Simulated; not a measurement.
# HfO2 (model cell, started as fluorite), mode at q = (0, -0.5, -0.5) of 217.7i cm⁻¹, pattern of space group no. 137: energy from the parent against largest atomic shift, fitted and tested on a withheld row

System: HfO2 (model cell, started as fluorite), mode at q = (0, -0.5, -0.5) of 217.7i cm⁻¹, pattern of space group no. 137, 2 Hf and 4 O in the cell. Cell as run: a = 3.537, b = 3.537, c = 5.002 Å, angles 90.0, 90.0, 90.0°, 6 atoms. From the study “What HfO2 (model cell, started as fluorite) distorts into”.

Method: DFT LDA, scalar-relativistic, plane waves, PAW; PAW set soft_1. Settings shared by all rows: cutoff 420 eV. Each path keeps the symmetry of its pattern, so a lower phase may lie along a pattern not tried. Spin-orbit coupling is left out, which can matter for the heavy elements here. The starting cell was built on a prototype and not taken from a measurement, so the phase need not exist.

Results; the value marked ? is withheld:

| largest atomic shift (Å) | energy from the parent (meV/atom) |
| --- | --- |
| 0 | 0.00 |
| 0.04 | -1.45 |
| 0.08 | -5.32 |
| 0.14 | -12.75 |
| 0.22 | ? |
| 0.32 | 11.05 |

Q: Choose a law, fit it, and give the withheld energy from the parent (largest atomic shift = 0.22 Å).

**Law.** Measured from the parent, where it is zero, the energy is expanded in even powers of the amplitude, as for a mode whose two signs are alike. In symbols, E = c2 u² + c4 u⁴ + c6 u⁶, with energy from the parent in meV/atom.

**Fit.** Least squares on 4 rows gives c2 = -925.465, c4 = 14961 and c6 = -47553.4.

| largest atomic shift (Å) | computed | fit | computed − fit |
| --- | --- | --- | --- |
| 0.04 | -1.45 | -1.443 | -0.007 |
| 0.08 | -5.32 | -5.323 | 0.003 |
| 0.14 | -12.75 | -12.750 | 0.000 |
| 0.32 | 11.05 | 11.050 | 0.000 |

The quadratic term is negative, so the parent is unstable along this mode; the fit's minimum lies at u = 0.194 Å, 16.2 meV/atom down.

**Prediction.** At largest atomic shift = 0.22 Å the law predicts -15.137 meV/atom. The computed value is -16.02 meV/atom, 0.883 below the prediction (5.8 % of it). The row lies between fitted rows, so this is an interpolation.

So the prediction fails: the law follows the fitted rows but not this one.

Wall times in the study that this comes from, which may hold more runs than are used here (LDA, HfO2, cutoff 420 eV), all on 8 threads of Intel Xeon at 2.70GHz, shared host:

| run | atoms | k-mesh | q-mesh | runs | wall time |
| --- | --- | --- | --- | --- | --- |
| SCF | 3 | 6×6×6 | – | 1 | 0.69 s |
| cell relaxation | 3 | 8×8×8 | – | 2 | 1.1 to 3.3 s each |
| DFPT phonons | 3 | 8×8×8 | – | 1 | 8.3 s |
| DFPT phonons | 3 | 8×8×8 | 4×4×4 | 1 | 65 s |
| SCF | 6 | 6×6×6 | – | 6 | 1.4 to 2 s each |

[Hosts, paths, dates, database ids (printed as entryN), source tags and the programs' standing remarks are cut or masked in the printed files.]
